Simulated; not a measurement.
# Ga2Se2 bilayer (AB) in a perpendicular field

What dipole does a perpendicular field induce in the Ga2Se2 bilayer (AB), and does the gap follow? A positive field points along +c.

Main program and level: unnamed code; plane-wave DFT, PBE-D3(BJ), built-in PAW.

## 1. Set-up

The cell holds 8 atoms: 4 Se and 4 Ga. Its edges and angles: a = 3.822 Å, b = 3.822 Å, c = 55.438 Å, α = 90.0°, β = 90.0°, γ = 120.0°. Regions: layer 1: Ga2Se2, 4 atoms (2 Se and 2 Ga); layer 2: Ga2Se2, 4 atoms (2 Se and 2 Ga). Vacuum lies along c.

## 2. Relaxation

The starting cell is a guess, so the in-plane lattice and the atoms are relaxed first, with the slab cut off from its images along the normal.

File input.yaml:

```yaml
crystal:
  lattice:
    - [3.822, 0.0, 0.0]
    - [-1.911, 3.3099490933, 0.0]
    - [0.0, 0.0, 55.4382099543]
  atoms:
    - { symbol: Se, position: [0.3333333333, 0.6666666667, 0.3896229697] }
    - { symbol: Ga, position: [0.0, 0.0, 0.4088254745] }
    - { symbol: Ga, position: [0.0, 0.0, 0.4528384396] }
    - { symbol: Se, position: [0.3333333333, 0.6666666667, 0.4720409443] }
    - { symbol: Se, position: [0.6666666667, 0.3333333333, 0.5279590557] }
    - { symbol: Ga, position: [0.3333333333, 0.6666666667, 0.5471615604] }
    - { symbol: Ga, position: [0.3333333333, 0.6666666667, 0.5911745255] }
    - { symbol: Se, position: [0.6666666667, 0.3333333333, 0.6103770303] }
  periodic: [true, true, false]
kpoints:
  mp_grid: { grid: [12, 12, 1] }
hamiltonian:
  xc: pbe
  dispersion: d3bj
scf:
  occupations: { method: fermi_dirac, width: 0.05 }
  convergence: { dr2_threshold: 1.0e-09 }
relax:
  f_tol: 0.004
  max_steps: 90
  cell: {}
output:
  write_potential: true
  write_density: true
  volumetric_format: npy
```

Run with:

```
$ dft run input.yaml --threads 4 --pin off --max-ram 8192MiB --backend cpu --events-out ev --progress --plain --runs-dir out
```

Numbers of over 12 decimals in the logs are rounded to 6 here.

What it wrote:

```text
Warning: relax.cell: scf.convergence.dr2_threshold = 1e-9 eV is looser than the 1.61767150102e-10 eV advised for a relaxation that steers and ends on the stress (1e-10 eV for each atom of the cell: 8, times the square of relax.cell.stress_2d_tol = 0.05 N/m over 22.2 Å (the atoms' height at the walk's start and 5 Å past either face), 2.248e-2 GPa, over a crystal's default 0.05). What an SCF threshold leaves in a stress goes as its square root, and in the free energy as the threshold itself, and one threshold admits the most on a small cell: [figures from the program's tests cut] Set scf.convergence.dr2_threshold to 1.61767150102e-10 eV or tighter. [rest of the remark cut]
Engine: dft, x86_64-unknown-linux-gnu
Pseudopotentials: kind: paw
Pseudopotential: Se, paw, valence charge 16, recommended cutoff 420 eV (normal), Se.paw
Pseudopotential: Ga, paw, valence charge 13, recommended cutoff 420 eV (normal), Ga.paw
Functional definition: PBE
  parameter kappa = 0.804
  parameter beta = 0.066725
  exchange = pbe_x(kappa = kappa, mu = beta*pi^2/3)
  correlation = pbe_c(beta = beta)
Crystal: 8 atoms, lattice volume = 701.328 Å³
Basis set: ecut = 420 eV, 13685 PW (Γ), exchange–correlation on 54×54×750 points (8 copies of the dense FFT grid, shifted against one another)
Bands: 70, of which v1, the nominal top of the filled ones, is band 58 counted from 1 (57 counted from 0)
Symmetry: 6 space group operations
Space group: P3m1 (ITA 156), of the structure as read, at distance tolerance 8.9e-5 Å
k-points: 19 of 144 (time reversal used)
Non-local potential: Se, projectors of the file, l = 0: 2, l = 1: 2, l = 2: 3, l = 3: 1
Non-local potential: Ga, projectors of the file, l = 0: 2, l = 1: 2, l = 2: 3, l = 3: 1
PAW form: soft (Blöchl's): semilocal exchange-correlation on the pseudo side does not see the compensation charge
PAW one-centre angular grid: Se, 590 points (default); XC on 64 Gauss nodes
PAW one-centre angular grid: Ga, 590 points (default); XC on 64 Gauss nodes
Initial density: superposition of atomic densities (neutral atoms: chi_scale 0, normalization atom), corrected by the library's trained network
Initial wavefunctions: pseudopotential atomic-orbital guess
Functional: x = pbe(κ = 0.804, μ = 0.219515), c = pbe(β = 0.066725)
SCF iter   1: F=—  HF=-37014.967958 eV  |F-HF|=—  |Δ(HF+E_count)|=         —  Δρ=9.17e-4  dr2=6.83e-3  ethr=1.77e-3  ⟨swp⟩=9.8  Hψ=6460  notcnv=0  defer=28
preconditioner: auto → Resta (q_TF=auto, 2.021 Å⁻¹)  ε∞=1.7  [insulator: Δε(μ)=0.925 eV  Ē_g=14.600 eV  σ=0.050 eV  W_gap=1.00  n_scr=112 (ndim 8)  ℏωp=12.2 eV  f_vac=0.717  D(μ)=0.00/eV (n_scr^D=0)  ε∞_Penn≈1.7  vacuum switching on, ρ_ref=1.5e-2 e/Å³]
SCF iter   2: F=—  HF=-37014.967556 eV  |F-HF|=—  |Δ(HF+E_count)|=   4.02e-4  Δρ=4.30e-4  dr2=4.92e-3  ethr=5.89e-6  ⟨swp⟩=3.3  Hψ=3108  notcnv=0  defer=93
SCF iter   3: F=—  HF=-37014.967609 eV  |F-HF|=—  |Δ(HF+E_count)|=   5.34e-5  Δρ=3.11e-4  dr2=3.72e-3  ethr=4.25e-6  ⟨swp⟩=2.2  Hψ=1533  notcnv=0  defer=93
SCF iter   4: F=—  HF=-37014.967496 eV  |F-HF|=—  |Δ(HF+E_count)|=   1.13e-4  Δρ=1.37e-4  dr2=3.02e-4  ethr=3.21e-6  ⟨swp⟩=2.3  Hψ=1404  notcnv=0  defer=93
SCF iter   5: F=—  HF=-37014.967544 eV  |F-HF|=—  |Δ(HF+E_count)|=   4.82e-5  Δρ=6.26e-5  dr2=4.67e-5  ethr=2.61e-7  ⟨swp⟩=2.9  Hψ=1672  notcnv=0  defer=93
SCF iter   6: F=—  HF=-37014.967490 eV  |F-HF|=—  |Δ(HF+E_count)|=   5.48e-5  Δρ=3.77e-5  dr2=1.82e-5  ethr=4.03e-8  ⟨swp⟩=2.7  Hψ=2012  notcnv=0  defer=93
SCF iter   7: F=—  HF=-37014.967496 eV  |F-HF|=—  |Δ(HF+E_count)|=   6.74e-6  Δρ=1.70e-5  dr2=2.05e-6  ethr=1.57e-8  ⟨swp⟩=2.6  Hψ=1998  notcnv=0  defer=93
SCF iter   8: F=—  HF=-37014.967476 eV  |F-HF|=—  |Δ(HF+E_count)|=   1.99e-5  Δρ=6.50e-6  dr2=3.63e-7  ethr=1.76e-9  ⟨swp⟩=3.0  Hψ=2719  notcnv=0  defer=104
SCF iter   9: F=—  HF=-37014.967477 eV  |F-HF|=—  |Δ(HF+E_count)|=   4.77e-7  Δρ=2.45e-6  dr2=4.63e-8  ethr=3.13e-10  ⟨swp⟩=2.3  Hψ=1595  notcnv=0  defer=104
SCF iter  10: F=—  HF=-37014.967477 eV  |F-HF|=—  |Δ(HF+E_count)|=   9.36e-8  Δρ=7.40e-7  dr2=1.23e-8  ethr=3.99e-11  ⟨swp⟩=2.9  Hψ=2162  notcnv=0  defer=104
SCF iter  11: F=—  HF=-37014.967477 eV  |F-HF|=—  |Δ(HF+E_count)|=   4.98e-9  Δρ=3.56e-7  dr2=1.31e-9  ethr=1.06e-11  ⟨swp⟩=2.9  Hψ=1723  notcnv=0  defer=104
SCF iter  12: F=—  HF=-37014.967477 eV  |F-HF|=—  |Δ(HF+E_count)|=   7.00e-9  Δρ=1.64e-7  dr2=1.57e-9  ethr=1.00e-12  ⟨swp⟩=9.8  Hψ=8889  notcnv=0
SCF iter  13: F=-37014.967477 eV  HF=-37014.967477 eV  |F-HF|=1.58e-9  |Δ(HF+E_count)|=  5.09e-11  Δρ=9.44e-8  dr2=1.54e-10  ethr=1.00e-12  ⟨swp⟩=6.7  Hψ=7801  notcnv=0
SCF 1 converged in 13 iterations: F = -37014.967477 eV  dr2 = 1.54e-10
  greatest PAW one-centre occupation: 1.000 electrons in one spin orbital (limit 2), on the Se atom at site 3 (counted from 0), in its partial waves of l = 2
relax step   1: F+E_penalty+E_count = -37014.96747699 eV  Δ(F+E_penalty+E_count) = +0.000e0 eV  max|allowed force component| = 6.773e-1 eV/Å  Δτ_max = 0.0000 Å  P = +1.128 N/m  Ω = 701.328 Å³  fix = [c, alpha, beta]  reactions: c +0.000 N/m  (13 SCF iters, accepted)
Crystal: 8 atoms, lattice volume = 677.001 Å³
Basis set: ecut = 420 eV, 13313 PW (Γ), exchange–correlation on 54×54×750 points (8 copies of the dense FFT grid, shifted against one another)
Initial density: handed on by an earlier stage of this run
Initial wavefunctions: those handed on with the density
iter 1 solved again at ethr=1.16e-4 eV; its pass at ethr=3.10e-3 eV (dr2=1.34e-1 eV) is discarded
SCF iter   1: F=—  HF=-37015.100548 eV  |F-HF|=—  |Δ(HF+E_count)|=         —  Δρ=3.86e-3  dr2=1.36e-1  ethr=1.16e-4  ⟨swp⟩=3.7  Hψ=7110  notcnv=0
preconditioner: auto → Resta (q_TF=auto, 2.033 Å⁻¹)  ε∞=1.7  [insulator: Δε(μ)=1.489 eV  Ē_g=14.467 eV  σ=0.050 eV  W_gap=1.00  n_scr=100 (ndim 8)  ℏωp=12.4 eV  f_vac=0.709  D(μ)=0.00/eV (n_scr^D=0)  ε∞_Penn≈1.7  vacuum switching on, ρ_ref=1.5e-2 e/Å³]
SCF iter   2: F=—  HF=-37015.073777 eV  |F-HF|=—  |Δ(HF+E_count)|=   2.68e-2  Δρ=1.84e-3  dr2=4.31e-2  ethr=1.16e-4  ⟨swp⟩=4.2  Hψ=2317  notcnv=0
SCF iter   3: F=—  HF=-37015.071222 eV  |F-HF|=—  |Δ(HF+E_count)|=   2.55e-3  Δρ=1.18e-3  dr2=3.83e-2  ethr=3.72e-5  ⟨swp⟩=4.1  Hψ=2442  notcnv=0  defer=41
SCF iter   4: F=—  HF=-37015.068552 eV  |F-HF|=—  |Δ(HF+E_count)|=   2.67e-3  Δρ=5.24e-4  dr2=1.37e-2  ethr=3.30e-5  ⟨swp⟩=3.1  Hψ=1718  notcnv=0  defer=72
SCF iter   5: F=—  HF=-37015.067289 eV  |F-HF|=—  |Δ(HF+E_count)|=   1.26e-3  Δρ=2.60e-4  dr2=4.22e-4  ethr=1.18e-5  ⟨swp⟩=2.8  Hψ=1826  notcnv=0  defer=74
[...]
SCF iter  12: F=—  HF=-37015.113343 eV  |F-HF|=—  |Δ(HF+E_count)|=   2.97e-9  Δρ=3.46e-7  dr2=6.28e-9  ethr=1.22e-11  ⟨swp⟩=2.2  Hψ=1472  notcnv=0  defer=84
SCF iter  13: F=-37015.113343 eV  HF=-37015.113343 eV  |F-HF|=3.49e-10  |Δ(HF+E_count)|=  2.33e-10  Δρ=1.51e-7  dr2=4.56e-10  ethr=1.00e-12  ⟨swp⟩=8.1  Hψ=9041  notcnv=0
SCF 3 converged in 13 iterations: F = -37015.113343 eV  dr2 = 4.56e-10
relax step   3: F+E_penalty+E_count = -37015.11334312 eV  Δ(F+E_penalty+E_count) = -4.606e-2 eV  max|allowed force component| = 5.991e-2 eV/Å  Δτ_max = 0.1923 Å  P = -0.330 N/m  Ω = 684.354 Å³  energy of the carried Pulay correction = +8.779e-4 eV  fix = [c, alpha, beta]  reactions: c -0.000 N/m  (13 SCF iters, accepted)
[...]
relax step   4: F+E_penalty+E_count = -37015.11455683 eV  Δ(F+E_penalty+E_count) = -1.214e-3 eV  max|allowed force component| = 1.646e-2 eV/Å  Δτ_max = 0.0326 Å  P = -0.145 N/m  Ω = 683.974 Å³  energy of the carried Pulay correction = +8.978e-4 eV  fix = [c, alpha, beta]  reactions: c -0.000 N/m  (10 SCF iters, accepted)
[...]
relax step   5: F+E_penalty+E_count = -37015.11463288 eV  Δ(F+E_penalty+E_count) = -7.605e-5 eV  max|allowed force component| = 3.056e-2 eV/Å  Δτ_max = 0.0078 Å  P = +0.014 N/m  Ω = 682.583 Å³  energy of the carried Pulay correction = +9.708e-4 eV  fix = [c, alpha, beta]  reactions: c +0.000 N/m  (9 SCF iters, accepted)
[...]
relax step   6: F+E_penalty+E_count = -37015.11480500 eV  Δ(F+E_penalty+E_count) = -1.721e-4 eV  max|allowed force component| = 8.063e-4 eV/Å  Δτ_max = 0.0060 Å  P = +0.001 N/m  Ω = 682.720 Å³  energy of the carried Pulay correction = +9.636e-4 eV  fix = [c, alpha, beta]  reactions: c +0.000 N/m  (9 SCF iters, accepted)
Initial wavefunctions: pseudopotential atomic-orbital guess (no wavefunctions were taken with the density)
iter 1 solved again at ethr=3.49e-7 eV; its pass at ethr=3.10e-3 eV (dr2=4.05e-4 eV) is discarded
SCF iter   1: F=—  HF=-37015.113877 eV  |F-HF|=—  |Δ(HF+E_count)|=         —  Δρ=1.39e-5  dr2=4.07e-7  ethr=3.49e-7  ⟨swp⟩=5.1  Hψ=11201  notcnv=0
eigensolver tolerance schedule: the retry pair's looser diagonalisation over-reported the residual by 993.50 of it (diagonalisation noise at 0.13 of the residual, at the tolerance the schedule requests for it); recorded, not acted on — ethr = c·dr2/N_el stays at c = 1.0e-1
preconditioner: auto → Resta (q_TF=auto, 2.030 Å⁻¹)  ε∞=1.7  [insulator: Δε(μ)=1.503 eV  Ē_g=14.509 eV  σ=0.050 eV  W_gap=1.00  n_scr=100 (ndim 8)  ℏωp=12.4 eV  f_vac=0.708  D(μ)=0.00/eV (n_scr^D=0)  ε∞_Penn≈1.7  vacuum switching on, ρ_ref=1.5e-2 e/Å³]
SCF iter   2: F=—  HF=-37015.113841 eV  |F-HF|=—  |Δ(HF+E_count)|=   3.55e-5  Δρ=1.37e-5  dr2=5.60e-7  ethr=3.51e-10  ⟨swp⟩=4.1  Hψ=3687  notcnv=0
SCF iter   3: F=—  HF=-37015.113842 eV  |F-HF|=—  |Δ(HF+E_count)|=   1.09e-7  Δρ=2.56e-6  dr2=6.01e-8  ethr=3.51e-10  ⟨swp⟩=2.1  Hψ=2053  notcnv=0
SCF iter   4: F=—  HF=-37015.113842 eV  |F-HF|=—  |Δ(HF+E_count)|=   8.16e-9  Δρ=1.45e-6  dr2=1.85e-7  ethr=5.18e-11  ⟨swp⟩=3.0  Hψ=2529  notcnv=0
SCF iter   5: F=—  HF=-37015.113842 eV  |F-HF|=—  |Δ(HF+E_count)|=   2.01e-8  Δρ=4.15e-7  dr2=4.90e-9  ethr=5.18e-11  ⟨swp⟩=2.1  Hψ=1641  notcnv=0
SCF iter   6: F=-37015.113842 eV  HF=-37015.113842 eV  |F-HF|=9.75e-10  |Δ(HF+E_count)|=  7.79e-10  Δρ=2.28e-7  dr2=3.59e-10  ethr=1.00e-12  ⟨swp⟩=12.0  Hψ=10326  notcnv=0
SCF 7 converged in 6 iterations: F = -37015.113842 eV  dr2 = 3.59e-10
relax step   7: F+E_penalty+E_count = -37015.11384154 eV  Δ(F+E_penalty+E_count) = +9.635e-4 eV  max|allowed force component| = 7.516e-4 eV/Å  Δτ_max = 0.0000 Å  P = +0.002 N/m  Ω = 682.720 Å³  fix = [c, alpha, beta]  reactions: c +0.000 N/m  stress off target by 1.74e-3 N/m on what of the cell is left free  SCF on the basis re-selected at this cell (its energy is not comparable with the rows above)  (6 SCF iters)
basis re-selected at this cell: Δ(F+E_penalty+E_count) = +9.635e-4 eV, ΔP = +0.001 N/m vs the last step (what re-selecting the basis moved, of the pressure what is left beyond the Pulay correction that the steps carried, after the strain that the cell walked since its last selection, with what the two solves' SCF thresholds leave and, on support functions, any second-order correction that the steps lacked; it is no m [...]
WARN: The output density's exchange-correlation potential varies sharply where the density is thin. Do not read a vacuum level from v_tot or v_xc, or from such a field of the output density. On a cell that repeats whose density bears no net charge and no dipole along the vacuum's axis use v_es (v_loc + v_h of the components); under efield.dipole_correction with no amplitude use v_es + v_field, which holds any externa [...]
SCF converged after 6 iterations
Free energy (F): -37015.113842 eV
Harris-Foulkes:  -37015.113842 eV  (|F-HF|=9.75e-10)
Internal energy: -37015.113842 eV  (E = F + TS)
E sigma→0 (E₀):  -37015.113842 eV
Entropy (-TS):   -0.000000 eV (-0.000 meV/atom)
Fermi energy:    -4.641128 eV
--- Per-component energies (eV) ---
  E_band       = -3296.467066
  E_kinetic    = 935.178908
  E_local      = -880889.529245  (includes V_loc(G=0)·N_el)
  E_nonlocal   = -684.550440
  E_hartree    = 439366.728675
  E_xc         = -692.408529
  E_vxc        = -623.366723  (∫ρ·V_xc dr)
  E_paw        = -15599.673283  (= ΣΔE_a)
  E_vpaw       = -767.655358  (= ΣTr[D̂ρ^β])
  E_aug_tail   = -0.002786  (compensation charges beyond the density's cutoff)
  E_ewald      = 420551.186056
  E_disp       = -2.043198  (pairwise vdW)
  E_smearing   = -0.000000  (= −TS)
  E_closure    = -0.000000  (closes the sum)
  Σ components = -37015.113842   (vs F -37015.113842, Δ=0.00e0)
--- Forces (eV/Å), atoms counted from 1 ---
  atom   1  Se     0.00000000     0.00000000     0.00075183
  atom   2  Ga     0.00000000    -0.00000000     0.00018447
  atom   3  Ga     0.00000000    -0.00000000     0.00055545
  atom   4  Se     0.00000000     0.00000000    -0.00011301
  atom   5  Se     0.00000000     0.00000000     0.00009914
  atom   6  Ga     0.00000000    -0.00000000    -0.00055659
  atom   7  Ga     0.00000000    -0.00000000    -0.00019242
  atom   8  Se     0.00000000     0.00000000    -0.00072693
  max |Σ_I F_I| component: 1.94e-6 eV/Å
--- 2D stress c σ (N/m, compression-positive) ---
        0.001736      -0.000000      -0.000000
        0.000000       0.001736      -0.000000
       -0.000000      -0.000000       0.000000
  P = ½ c Tr σ = 0.0017 N/m
--- Band table (eV; the first three rows and the last of 19) ---
  k-point 0: bands = [... 54 lower, -6.2695, -6.2208, -6.2208, -5.4992, -3.9463, -3.3956, -2.8311, -2.7996, ... 8 higher]
  k-point 1: bands = [... 54 lower, -6.3769, -6.3199, -6.0821, -5.4487, -3.4264, -3.0345, -2.4026, -2.3630, ... 8 higher]
  k-point 2: bands = [... 54 lower, -6.6440, -6.5713, -6.0277, -5.5381, -2.8019, -2.6630, -2.4587, -2.3275, ... 8 higher]
  k-point 18: bands = [... 54 lower, -7.4647, -7.3660, -7.2496, -7.1090, -3.3097, -3.2152, -2.4885, -2.4530, ... 8 higher]
  the weakly bound empty levels are not read free of the cell's end (no_gap_told)
--- Relaxed structure (6 steps of the walk, 6 accepted, 1 SCFs on fresh bases) ---
  F+E_penalty+E_count = -37015.11384154 eV   max|allowed force component| = 7.516e-4 eV/Å   (the final SCF, on the basis selected at the relaxed cell)
  cell:  # Å, volume = 682.7198 Å³
    - [3.770955, 0, 0]
    - [-1.885477, 3.265743, 0]
    - [0, 0, 55.4382099543]
  atoms:
    - { symbol: Se, position: [0.333333, 0.666667, 0.384936] }
    - { symbol: Ga, position: [-1.8503717076008884e-17, -2.3129646347434483e-17, 0.406234] }
    - { symbol: Ga, position: [-1.8503717076008884e-17, -2.3129646347434483e-17, 0.450335] }
    - { symbol: Se, position: [0.333333, 0.666667, 0.471568] }
    - { symbol: Se, position: [0.666667, 0.333333, 0.528417] }
    - { symbol: Ga, position: [0.333333, 0.666667, 0.549671] }
    - { symbol: Ga, position: [0.333333, 0.666667, 0.593771] }
    - { symbol: Se, position: [0.666667, 0.333333, 0.615068] }
```

Elapsed: 6.2 min, on 4 threads of Intel Xeon at 2.50GHz (Skylake/Cascade Lake), shared host; peak memory 1.8 GiB; 21 min of CPU time.

The steps of the relaxation:

```tsv
step	energy less that of the first step (eV)	largest force component (eV/Å)	volume (Å³)
1	0.0000	0.6773	701.33
2	-0.0998	0.4315	677.00
3	-0.1459	0.0599	684.35
4	-0.1471	0.0165	683.97
5	-0.1472	0.0306	682.58
6	-0.1473	0.0008	682.72
7*	-0.1464	0.0008	682.72
```

Relaxation steps marked * repeat the geometry before them on a plane-wave basis chosen anew for their cell, so energy and pressure can jump there.

Forces are held to the 6 operations that the run works with; a distortion that breaks them can't arise in this run.

```tsv
cell as run	before	after	change
a (Å)	3.822	3.771	-1.3 %
b (Å)	3.822	3.771	-1.3 %
```

The atoms that moved most (Å, along periodic axes as changes of fractional coordinates times the final cell, across vacuum about the mean position):

```tsv
atom	dx	dy	dz	length
Se8	0.000	0.000	0.260	0.260
Se1	0.000	0.000	-0.260	0.260
Ga7	0.000	0.000	0.144	0.144
Ga2	0.000	0.000	-0.144	0.144
Ga6	0.000	0.000	0.139	0.139
Ga3	0.000	0.000	-0.139	0.139
Se4	0.000	0.000	-0.026	0.026
Se5	0.000	0.000	0.025	0.025
```

The lattice constant a goes from 3.822 to 3.771 Å.

(Part 1 of 2 ends here.)

[Logs are printed without paths, hosts, clocks, repeated set-up lines and the standing remarks that a program may print on its own settings, such as how far it seeks lower states.]

[Hosts, paths, dates, database ids (printed as entryN), source tags and the programs' standing remarks are cut or masked in the printed files.]

[Maps of the electrostatic potential energy from the program leave out the sawtooth potential of an applied field or a dipole correction, so their vacuum need not be flat; planar profiles and work functions include it.]
